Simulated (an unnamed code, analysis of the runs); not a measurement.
# Scatterers in a linear C chain, part 2 of 5

Which defect blocks the current most, and in which spin?

unnamed code; DFT PBE, plane waves, PAW; relaxation of a chain's period (the session's first sound run).

So far. Step 2 (Relaxing the period): The cell's length comes to 1.283 Å with no moment. Step 3 (Bands of the perfect wire): At the computed energy nearest the Fermi level there are 2 channels a spin, and the thermal average gives 2.00 G₀.

## Step 4: The open system, 16 atoms, defect one atom moved sideways, not relaxed

This step: DFT PBE, plane waves, PAW; transmission of a junction in a chain (unnamed code).

System of this step: linear C chain, one atom moved sideways, not relaxed. The cell holds 16 atoms: 16 C. Its edges and angles: a = 7.500 Å, b = 7.500 Å, c = 20.520 Å, α = 90.0°, β = 90.0°, γ = 90.0°. Regions: held atoms, 8 atoms (8 C); free atoms, 8 atoms (8 C). Vacuum lies along a and b. The structure's axis is c.

The cell is now read as a scatterer between two semi-infinite leads, named by two sites one period apart. The scattering states in its self-consistent potential are matched to the leads' states at each energy. One point across is taken, as for a wire in vacuum.

Contents of input.yaml:

```yaml
crystal:
  lattice:
    - [7.5, 0.0, 0.0]
    - [0.0, 7.5, 0.0]
    - [0.0, 0.0, 20.5202488107]
  atoms:
    - { symbol: C, position: [0.5, 0.5, 0.0] }
    - { symbol: C, position: [0.5, 0.5, 0.0625] }
    - { symbol: C, position: [0.5, 0.5, 0.125] }
    - { symbol: C, position: [0.5, 0.5, 0.1875] }
    - { symbol: C, position: [0.5, 0.5, 0.25] }
    - { symbol: C, position: [0.5, 0.5, 0.3125] }
    - { symbol: C, position: [0.5, 0.5, 0.375] }
    - { symbol: C, position: [0.5, 0.5, 0.4375] }
    - { symbol: C, position: [0.606666667, 0.5, 0.5] }
    - { symbol: C, position: [0.5, 0.5, 0.5625] }
    - { symbol: C, position: [0.5, 0.5, 0.625] }
    - { symbol: C, position: [0.5, 0.5, 0.6875] }
    - { symbol: C, position: [0.5, 0.5, 0.75] }
    - { symbol: C, position: [0.5, 0.5, 0.8125] }
    - { symbol: C, position: [0.5, 0.5, 0.875] }
    - { symbol: C, position: [0.5, 0.5, 0.9375] }
kpoints:
  mp_grid: { grid: [1, 1, 6] }
scf:
  occupations: { method: fermi_dirac, width: 0.05 }
hamiltonian:
  xc: pbe
output:
  transmission:
    e_range: [-2, 2]
    de: 0.035
    kmesh: [1, 1]
    reduced_basis: true
    leads: [[15, 0]]
  dos: { projected: true, e_range: [-4, 3] }
  write_potential: true
  write_density: true
  volumetric_format: npy
  elf: true
```

The run is started by

```
$ dft run input.yaml --threads 4 --pin off --max-ram 8192MiB --backend cpu --events-out ev --progress --plain --runs-dir out
```

Numbers of over 12 decimals in the logs are rounded to 6 here.

Log:

```text
[...]
Crystal: 16 atoms, lattice volume = 1154.264 Å³
Basis set: ecut = 420 eV, 22613 PW (Γ)
Bands: 48, of which v1, the nominal top of the filled ones, is band 32 counted from 1 (31 counted from 0)
Symmetry: 4 space group operations
[...]
k-points: 4 of 6
[...]
SCF iter   1: F=—  HF=-3996.757026 eV  |F-HF|=—  |Δ(HF+E_count)|=         —  Δρ=3.77e-3  dr2=1.40e-1  ethr=1.77e-3  ⟨swp⟩=12.8  Hψ=1320  notcnv=0  defer=16
[...]
SCF iter   7: F=-3996.760021 eV  HF=-3996.760020 eV  |F-HF|=5.15e-8  |Δ(HF+E_count)|=   1.16e-6  Δρ=1.77e-6  dr2=3.00e-8  ethr=1.56e-10  ⟨swp⟩=23.5  Hψ=1230  notcnv=0
SCF 1 converged in 7 iterations: F = -3996.760021 eV  dr2 = 3.00e-8
[...]
transmission: 26 of 156 steps passed
transmission: 52 of 156 steps passed
[...]
transmission: 156 of 156 steps passed
WARN: The output density's exchange-correlation potential varies sharply where the density is thin. Do not read a vacuum level from v_tot or v_xc, or from such a field of the output density. On a cell that repeats whose density bears no net charge and no dipole along the vacuum's axis use v_es (v_loc + v_h of the components); under efield.dipole_correction with no amplitude use v_es + v_field, which holds any externa [...]
SCF converged after 7 iterations
Free energy (F): -3996.760021 eV
[...]
Internal energy: -3996.731831 eV  (E = F + TS)
E sigma→0 (E₀):  -3996.745926 eV
Entropy (-TS):   -0.028190 eV (-1.762 meV/atom)
Fermi energy:    -3.883527 eV
[...]
--- Band table (eV) ---
  k-point 0: bands = [... 28 lower, -6.0470, -5.8425, -4.3279, -3.9240, -3.8041, -3.7442, -2.1238, -1.2734, ... 12 higher]
  k-point 1: bands = [... 28 lower, -5.8205, -5.6274, -4.5236, -4.1780, -3.7283, -3.3562, -2.2454, -1.5841, ... 12 higher]
  k-point 2: bands = [... 28 lower, -5.5312, -5.3039, -4.8252, -4.5622, -3.4379, -2.9289, -2.4889, -2.0260, ... 12 higher]
  k-point 3: bands = [... 28 lower, -5.3286, -5.0347, -5.0193, -4.8657, -3.2766, -2.6390, -2.5548, -2.4072, ... 12 higher]
--- Transmission ---
  basis      : 497 plane waves across, 26 finite elements along
  points     : 1, standing for a mesh of 1 x 1
[...]
crystal 0  : C1, at the sites [15, 0], period 1.2825 Å, over 19.24 Å; its Hamiltonian steps by up to 9.3 meV
[...]
filled         : 62.4 meV over the level at which it is neutral
    channels       : 2.000000e0 a spin
[...]
junction   : crystal 0 to crystal 0, 0.11 to 19.35 Å
    transmission   : 1.652447e0 a spin
    error estimate : 1.841758e-4 a spin from the reduction of the transverse basis, at the most 2.645482e-4 at -1.965000 eV
    conductance    : 2.2748e14 S/m² at 300 K (2.2747e14 on every other energy)
    error estimate : 0.0 % from the energy spacing and 0.0 % from band edges of the leads and from resonances (wavevectors taken as independent; lower de), 0.0 % from the reduction of the transverse basis, 0.2 % from the steps of its leads' Hamiltonians or their offsets (lay more layers), 0.6 % from the distance to neutral
    resistance     : 7.6604e-4 Ω µm² beyond half of each lead's own
```

Wall time 16 s (4 threads of Arm Neoverse V2, shared host); peak memory 1.2 GiB; 51 s of CPU time.

Numbers from this step:

```yaml
energy_at_zero_smearing: -3996.7459 eV
transmission_at_the_energy_nearest_the_fermi_level_one_spin: 1.652
step_of_the_lead_s_hamiltonian: 9.3 meV
conductance_of_the_junction: 1.651 G₀
```

Table of transmission, one spin by energy, zero at the Fermi level:

| energy (eV) | transmission, one spin |
| --- | --- |
| -2.000 | 1.73 |
| -1.895 | 1.73 |
| -1.790 | 1.74 |
| -1.685 | 1.74 |
| -1.615 | 1.74 |
| -1.510 | 1.74 |
| -1.405 | 1.74 |
| -1.300 | 1.74 |
| -1.195 | 1.74 |
| -1.090 | 1.74 |
| -0.985 | 1.74 |
| -0.915 | 1.73 |
| -0.810 | 1.73 |
| -0.705 | 1.73 |
| -0.600 | 1.72 |
| -0.495 | 1.71 |
| -0.390 | 1.70 |
| -0.285 | 1.69 |
| -0.215 | 1.68 |
| -0.110 | 1.67 |
| -0.005 | 1.65 |
| 0.100 | 1.63 |
| 0.205 | 1.62 |
| 0.310 | 1.59 |
| 0.415 | 1.57 |
| 0.485 | 1.56 |
| 0.590 | 1.54 |
| 0.695 | 1.51 |
| 0.800 | 1.49 |
| 0.905 | 1.46 |
| 1.010 | 1.44 |
| 1.115 | 1.41 |
| 1.185 | 1.39 |
| 1.290 | 1.37 |
| 1.395 | 1.34 |
| 1.500 | 1.32 |
| 1.605 | 1.29 |
| 1.710 | 1.26 |
| 1.815 | 1.24 |
| 1.885 | 1.22 |

The open channels of the lead, one spin stays at 2 for energy from -2 to 1.99 eV.

Projected DOS an atom over height of the atomic layer and energy from the Fermi level. Layers: C C C C C C C C C C C C C C C C (hydrogen named only where alone); broadened by a Gaussian of 0.15 eV, since few k-points sample the long cell.

Ten even steps from '0' (0.072 states/eV) to '9' (0.702 states/eV), each cell a mean:
```
3031130454031130
1010110222011010
0000000020000000
0202021272120202
1313131484131313
0303030444030303
0202020212020202
1111111252111111
3131323393323131
3132222373222231
3021221323122120
2121221353122121
2323223393322323
2222222474222222
0211302333203112
1332423474324233
2432432696234234
1222322474223222
5215314555413512
8327516989615723
4214313666313412
0373047424740373
```
Columns: height of the atomic layer (Å) from 0 to 19.2; rows upwards: energy from the Fermi level (eV) from -3.98 to 1.47.

Electrostatic potential energy in the ca plane at fractional y = 0.500, with atoms of C within 0.2 Å of it. With pseudopotentials it is smooth inside the atoms' cores, unlike the true potential.

Values in eV, 11 rows by 16 columns, each cell a mean:
```
  1   1   1   2   2   2   2   2   2   1   1   1   1   1   1   1
  1   1   1   2   2   2   2   2   2   1   1   1   1   1   1   1
  1   1   1   1   2   0   1   2   1   1   1   1   1   1   1   1
  0   0   0   0  -1 -23 -18   0   0   0   0   0  -1  -1  -1   0
-23 -21 -23 -25 -26 -42 -36 -24 -25 -25 -21 -22 -25 -26 -23 -21
-52 -50 -52 -58 -57 -18 -25 -54 -59 -55 -51 -51 -56 -59 -53 -50
-11 -10 -11 -12 -12  -2  -4 -11 -12 -12 -10 -10 -12 -12 -11 -10
  0   1   0   1   1   1   1   1   1   0   1   0   0   0   0   0
  1   1   1   1   2   2   2   2   1   1   1   1   1   1   1   1
  1   1   1   2   2   2   2   2   2   1   1   1   1   1   1   1
  1   1   1   2   2   2   2   2   2   1   1   1   1   1   1   1
```
Columns run along c (16.0 Å, from fractional 0.22 to 1.00 of the cell; values clipped at the 3rd and 97th percentile), rows up along a (7.5 Å). Atoms in or near the plane, at fractional coordinates: C at (0.25, 0.50), C at (0.31, 0.50), C at (0.38, 0.50), C at (0.44, 0.50), C at (0.50, 0.61), C at (0.56, 0.50), C at (0.62, 0.50), C at (0.69, 0.50), C at (0.75, 0.50), C at (0.81, 0.50), C at (0.88, 0.50), C at (0.94, 0.50).

ELF in the ca plane at fractional y = 0.500, with atoms of C within 0.2 Å of it. It is the smooth field of the valence electrons, not physical close to the nuclei.

Values, 11 rows by 16 columns, each cell a mean:
```
0.00 0.00 0.00 0.00 0.01 0.11 0.09 0.00 0.00 0.00 0.00 0.00 0.00 0.00 0.00 0.00
0.00 0.01 0.00 0.00 0.04 0.50 0.43 0.02 0.00 0.00 0.01 0.00 0.00 0.01 0.00 0.00
0.08 0.08 0.06 0.06 0.11 0.79 0.71 0.06 0.06 0.06 0.08 0.07 0.07 0.08 0.07 0.07
0.43 0.44 0.39 0.43 0.31 0.76 0.73 0.29 0.43 0.39 0.44 0.42 0.41 0.44 0.41 0.43
0.70 0.74 0.69 0.69 0.61 0.60 0.67 0.63 0.68 0.66 0.73 0.72 0.66 0.66 0.68 0.74
0.54 0.64 0.57 0.46 0.48 0.67 0.68 0.53 0.45 0.50 0.62 0.61 0.48 0.45 0.53 0.65
0.69 0.71 0.68 0.67 0.73 0.46 0.55 0.73 0.67 0.66 0.71 0.70 0.67 0.68 0.67 0.71
0.29 0.30 0.27 0.32 0.42 0.16 0.23 0.40 0.31 0.27 0.31 0.29 0.28 0.30 0.28 0.29
0.04 0.04 0.03 0.05 0.08 0.02 0.03 0.08 0.05 0.03 0.04 0.04 0.03 0.04 0.03 0.04
0.00 0.00 0.00 0.00 0.00 0.00 0.00 0.01 0.00 0.00 0.00 0.00 0.00 0.00 0.00 0.00
0.00 0.00 0.00 0.00 0.00 0.00 0.00 0.00 0.00 0.00 0.00 0.00 0.00 0.00 0.00 0.00
```
Columns run along c (16.0 Å, from fractional 0.22 to 1.00 of the cell), rows up along a (7.5 Å). Atoms in or near the plane, at fractional coordinates: C at (0.25, 0.50), C at (0.31, 0.50), C at (0.38, 0.50), C at (0.44, 0.50), C at (0.50, 0.61), C at (0.56, 0.50), C at (0.62, 0.50), C at (0.69, 0.50), C at (0.75, 0.50), C at (0.81, 0.50), C at (0.88, 0.50), C at (0.94, 0.50).

Valence density in the ca plane at fractional y = 0.500, with atoms of C within 0.2 Å of it. It is the smooth field of the valence electrons, not physical close to the nuclei.

Values in e/Å³, 11 rows by 16 columns, each cell a mean:
```
0.0 0.0 0.0 0.0 0.0 0.0 0.0 0.0 0.0 0.0 0.0 0.0 0.0 0.0 0.0 0.0
0.0 0.0 0.0 0.0 0.0 0.0 0.0 0.0 0.0 0.0 0.0 0.0 0.0 0.0 0.0 0.0
0.0 0.0 0.0 0.0 0.0 0.1 0.1 0.0 0.0 0.0 0.0 0.0 0.0 0.0 0.0 0.0
0.1 0.1 0.1 0.1 0.2 0.9 0.7 0.1 0.1 0.1 0.1 0.1 0.1 0.1 0.1 0.1
1.0 1.0 1.0 1.1 1.0 1.5 1.4 1.0 1.1 1.0 1.0 1.0 1.0 1.0 1.0 1.0
2.0 2.0 2.0 2.0 1.9 0.9 1.1 1.9 2.0 2.0 2.0 2.0 1.9 1.9 2.0 2.0
0.6 0.6 0.6 0.6 0.6 0.2 0.3 0.6 0.6 0.6 0.6 0.6 0.6 0.6 0.6 0.6
0.1 0.1 0.1 0.1 0.1 0.0 0.0 0.1 0.1 0.1 0.1 0.1 0.1 0.1 0.1 0.1
0.0 0.0 0.0 0.0 0.0 0.0 0.0 0.0 0.0 0.0 0.0 0.0 0.0 0.0 0.0 0.0
0.0 0.0 0.0 0.0 0.0 0.0 0.0 0.0 0.0 0.0 0.0 0.0 0.0 0.0 0.0 0.0
0.0 0.0 0.0 0.0 0.0 0.0 0.0 0.0 0.0 0.0 0.0 0.0 0.0 0.0 0.0 0.0
```
Columns run along c (16.0 Å, from fractional 0.22 to 1.00 of the cell), rows up along a (7.5 Å). Atoms in or near the plane, at fractional coordinates: C at (0.25, 0.50), C at (0.31, 0.50), C at (0.38, 0.50), C at (0.44, 0.50), C at (0.50, 0.61), C at (0.56, 0.50), C at (0.62, 0.50), C at (0.69, 0.50), C at (0.75, 0.50), C at (0.81, 0.50), C at (0.88, 0.50), C at (0.94, 0.50).

By hand: the program gives 2.2748 × 10^14 S/m² over the cell's cross-section of 56.25 Å² = 5.625 × 10^-19 m², so one cell conducts 1.280 × 10^-4 S. Divided by G0 = 2e²/h = 7.748 × 10^-5 S this is 1.65 G0, a resistance of 7.82 kΩ.

The conductance is 1.65 G₀, with 2 channels a spin open in the lead. The lead's Hamiltonian steps by 9.3 meV, which the program lets pass, though it counts in the error estimate.

## Step 5: Landauer integrals, 16 atoms

This step: Landauer integrals over the computed T(E), interpolated linearly between its energies (analysis of the runs above).

Conductance and thermopower are moments of T(E) over the thermal window; sliding the window along E stands for a gate that leaves T(E) rigid.

This step gave:

```
conductance at 300 K, interpolated from T(E) : 1.651 G₀
thermopower at 300 K                         : 0.7170 μV/K
Lorenz number over L0                        : 0.9991
```

T(E) held rigid; rough near sharp steps of T(E). Conductance at 300 K against shift of the leads' level:

shift of the leads' level (eV), conductance at 300 K (G₀) and a bar from the least value:
```
    -1.65       1.74 ##############################
    -1.55       1.74 ##############################
    -1.40       1.74 ##############################
    -1.30       1.74 ##############################
    -1.20       1.74 ##############################
    -1.10       1.74 ##############################
    -0.95       1.73 ##############################
    -0.85       1.73 ##############################
    -0.75       1.73 #############################
    -0.65       1.72 #############################
    -0.50       1.71 ############################
    -0.40       1.70 ############################
    -0.30       1.69 ###########################
    -0.15       1.67 ##########################
    -0.05       1.66 #########################
     0.05       1.64 ########################
     0.15       1.63 #######################
     0.30       1.60 #####################
     0.40       1.58 ###################
     0.50       1.55 ##################
     0.65       1.52 ################
     0.75       1.50 ##############
     0.85       1.48 #############
     0.95       1.45 ###########
     1.10       1.42 #########
     1.20       1.39 #######
     1.30       1.37 ######
     1.40       1.34 ####
     1.55       1.30 ##
     1.65       1.28
```

T(E) held rigid; rough near sharp steps of T(E). The thermopower at 300 K by shift of the leads' level:

```
shift of the leads' level (eV)  thermopower at 300 K (μV/K)
                         -1.65                      -0.0367
                         -1.55                      -0.0255
                         -1.45                      -0.0149
                         -1.40                     -0.00897
                         -1.30                      0.00489
                         -1.20                       0.0233
                         -1.10                       0.0475
                         -1.05                       0.0621
                         -0.95                       0.0965
                         -0.85                        0.139
                         -0.75                        0.189
                         -0.65                        0.246
                         -0.60                        0.278
                         -0.50                        0.344
                         -0.40                        0.416
                         -0.30                        0.490
                         -0.20                        0.567
                         -0.15                        0.605
                         -0.05                        0.680
                          0.05                        0.753
                          0.15                        0.822
                          0.20                        0.855
                          0.30                        0.917
                          0.40                        0.973
                          0.50                         1.02
                          0.60                         1.07
                          0.65                         1.09
                          0.75                         1.13
                          0.85                         1.17
                          0.95                         1.21
                          1.05                         1.24
                          1.10                         1.26
                          1.20                         1.30
                          1.30                         1.33
                          1.40                         1.37
                          1.45                         1.39
                          1.55                         1.43
                          1.65                         1.47
```

The two levels move by half the bias each and T(E) is held rigid. Table of current from the zero-bias T(E) by bias:

```csv
bias (V),current from the zero-bias T(E) (μA)
0.000,0
0.100,12.8
0.200,25.6
0.300,38.4
0.400,51.2
0.500,63.9
0.600,76.7
0.700,89.4
0.800,102
0.900,115
1.000,127
1.100,140
1.200,153
1.300,165
1.400,178
1.500,190
1.600,203
1.700,215
1.800,228
1.900,240
2.000,252
```

By hand, Mott's formula: S = −(π²k²T/3e) d ln T/dE, and π²k²T/3e = 7.33 μV/K × eV at 300 K. The computed T is 1.66 at -0.075 eV and 1.64 at +0.065 eV, so d ln T/dE ≈ -0.0975 per eV and S ≈ 0.714 μV/K, against 0.717 from the integrals.

The thermopower is 0.717 μV/K. The Lorenz ratio is 1.00, where the Wiedemann-Franz law gives 1. Moving the level by up to 0.1 eV either way gives 0.64 to 0.79 μV/K.

[end of part 2 of 5]

[Logs are printed without paths, hosts, clocks, repeated set-up lines and the standing remarks that a program may print on its own settings, such as how far it seeks lower states.]

[Hosts, paths, dates, database ids (printed as entryN), source tags and the programs' standing remarks are cut or masked in the printed files.]
